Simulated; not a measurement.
## LuPdO2 in the infinite layer structure: parallel and opposed starts

Aim: find out whether LuPdO2 in the infinite layer structure keeps magnetic moments.

Main program and level: unnamed code; PBE with U = 2.1 eV on Pd d, ortho-atomic projectors; plane waves, U on orthogonalised atomic orbitals unless named otherwise, collinear spin, no spin–orbit coupling.

This is a report of a sequence of runs, with most program output left out.

## Step 1: Starting point

Symmetry: P4/mmm, No. 123, tetragonal system. Conventional cell: a = 4.055 Å, b = 4.055 Å, c = 2.974 Å, α = 90.00°, β = 90.00°, γ = 90.00°. Nearest to Lu lie 8 O at 2.51 Å. Nearest to Pd lie 4 O at 2.03 Å. O has 2 Pd at 2.03 Å and 4 Lu at 2.51 Å nearest. infinite layer prototype, lattice guessed from radii. Farther neighbours and most contacts between anions are not listed.

This cell was built for the study (infinite layer prototype, lattice guessed from radii), not taken from an experiment; the compound need not form in this structure.

The cell was relaxed beforehand under PBEsol with U = 1.8 eV on Pd d, ortho-atomic projectors, from parallel moments.

## Step 2: Which atoms carry moments

One run in the crystal's own cell, under PBE with U = 2.1 eV on Pd d, ortho-atomic projectors, shows which elements keep a moment. Transition or f elements with 0.3 μB or more enter the spin model; moments induced on other atoms do not.

input.yaml reads:

```yaml
crystal:
  lattice:
    - [4.054819234, 0.0, 0.0]
    - [0.0, 4.054819234, 0.0]
    - [0.0, 0.0, 2.97440976]
  atoms:
    - { symbol: Lu, position: [0.5, 0.5, 0.5] }
    - { symbol: Pd, position: [0.0, 0.0, 0.0], spin: 1.0 }
    - { symbol: O, position: [0.5, 0.0, 0.0] }
    - { symbol: O, position: [0.0, 0.5, 0.0] }
magnetization:
  spin_polarized: true
kpoints:
  mp_grid: { grid: [6, 6, 9] }
hamiltonian:
  xc: pbe
  hubbard:
    sites: [{ species: Pd, l: d, u_eff: 2.1 }]
    projectors: ortho-atomic
scf:
  occupations: { method: fermi_dirac, width: 0.05 }
output:
  eigenvalues: true
```

Started as:

```console
dft run input.yaml --threads 4 --pin off --max-ram 8192MiB --backend cpu --events-out ev --progress --plain --runs-dir out
```

Wall time 4.6 s (4 threads of Arm Neoverse V2, shared host); peak memory 0.46 GiB; 17 s of CPU time.

No atom keeps a moment above 0.05 μB.

The run ends non-magnetic; no element reaches 0.3 μB.

## Step 3: Parallel start

The parallel start is run again with a narrower occupation width, which is kinder to small moments.

Edit input.yaml of step 2 so:

```diff
@@ -20,3 +20,3 @@
 scf:
-  occupations: { method: fermi_dirac, width: 0.05 }
+  occupations: { method: fermi_dirac, width: 0.04 }
 output:
```

Wall time 4.5 s (4 threads); peak memory 0.46 GiB; 17 s of CPU time.

No atom keeps a moment above 0.05 μB.

The run ends non-magnetic.

## Step 4: Compensated q=(1/2,1/2,0) +− start

Some crystals lose a parallel moment but keep an opposed one, so this pattern is tried.

input.yaml, the sections that differ from step 3:

```yaml
crystal:
  lattice:
    - [8.109638468, 0.0, 0.0]
    - [4.054819234, 4.054819234, 0.0]
    - [0.0, 0.0, 2.97440976]
  atoms:
    - { symbol: Lu, position: [0.0, 0.5, 0.5] }
    - { symbol: Lu, position: [0.5, 0.5, 0.5] }
    - { symbol: Pd, position: [0.0, 0.0, 0.0], spin: 1.0 }
    - { symbol: Pd, position: [0.5, 0.0, 0.0], spin: -1.0 }
    - { symbol: O, position: [0.25, 0.0, 0.0] }
    - { symbol: O, position: [0.75, 0.0, 0.0] }
    - { symbol: O, position: [0.75, 0.5, 0.0] }
    - { symbol: O, position: [0.25, 0.5, 0.0] }
output:
  eigenvalues: true
  write_density: true
  write_potential: true
  elf: true
  volumetric_format: npy
# magnetization, kpoints, hamiltonian, scf: as in step 3
```

The job ended after 65 s (4 threads; peak memory 2.3 GiB; 4.2 min of CPU time).

No atom keeps a moment above 0.05 μB.

The run ends non-magnetic.

## Step 5: Compensated q=(0,1/2,0) +− start

This run holds the same structure in another cell (a 8.110 → 4.055 Å, b 5.734 → 8.110 Å, γ 45.0 → 90.0°).

input.yaml, the sections that differ from step 4:

```yaml
crystal:
  lattice:
    - [4.054819234, 0.0, 0.0]
    - [0.0, 8.109638468, 0.0]
    - [0.0, 0.0, 2.97440976]
  atoms:
    - { symbol: Lu, position: [0.5, 0.25, 0.5] }
    - { symbol: Lu, position: [0.5, 0.75, 0.5] }
    - { symbol: Pd, position: [0.0, 0.0, 0.0], spin: 1.0 }
    - { symbol: Pd, position: [0.0, 0.5, 0.0], spin: -1.0 }
    - { symbol: O, position: [0.5, 0.0, 0.0] }
    - { symbol: O, position: [0.5, 0.5, 0.0] }
    - { symbol: O, position: [0.0, 0.25, 0.0] }
    - { symbol: O, position: [0.0, 0.75, 0.0] }
kpoints:
  mp_grid: { grid: [6, 3, 9] }
output:
  eigenvalues: true
# magnetization, hamiltonian, scf: as in step 4
```

The job ended after 8.9 s (4 threads; peak memory 0.76 GiB; 34 s of CPU time).

No atom keeps a moment above 0.05 μB.

The run ends non-magnetic.

## Step 6: Summary of results

- start “parallel +”: non-magnetic
- start “compensated q=(1/2,1/2,0) +−”: non-magnetic
- start “compensated q=(0,1/2,0) +−”: non-magnetic

**Reading.** LuPdO2 in the infinite layer structure keeps no moment at this level from any start that finished. The cell was built from a prototype and relaxed; a distortion that needs a larger cell, or another structure that the compound may prefer, is not captured.

[Logs and program files are shortened in this print: banners, set-up blocks, solver, clock and traceback lines can be left out without a mark of their own.]

[Logs are printed without paths, hosts, clocks, repeated set-up lines and the standing remarks that a program may print on its own settings, such as how far it seeks lower states.]

[Hosts, paths, dates, database ids (printed as entryN), source tags and the programs' standing remarks are cut or masked in the printed files.]

[Where a cell is said to come from a database of computed structures, the database is the Materials Project.]
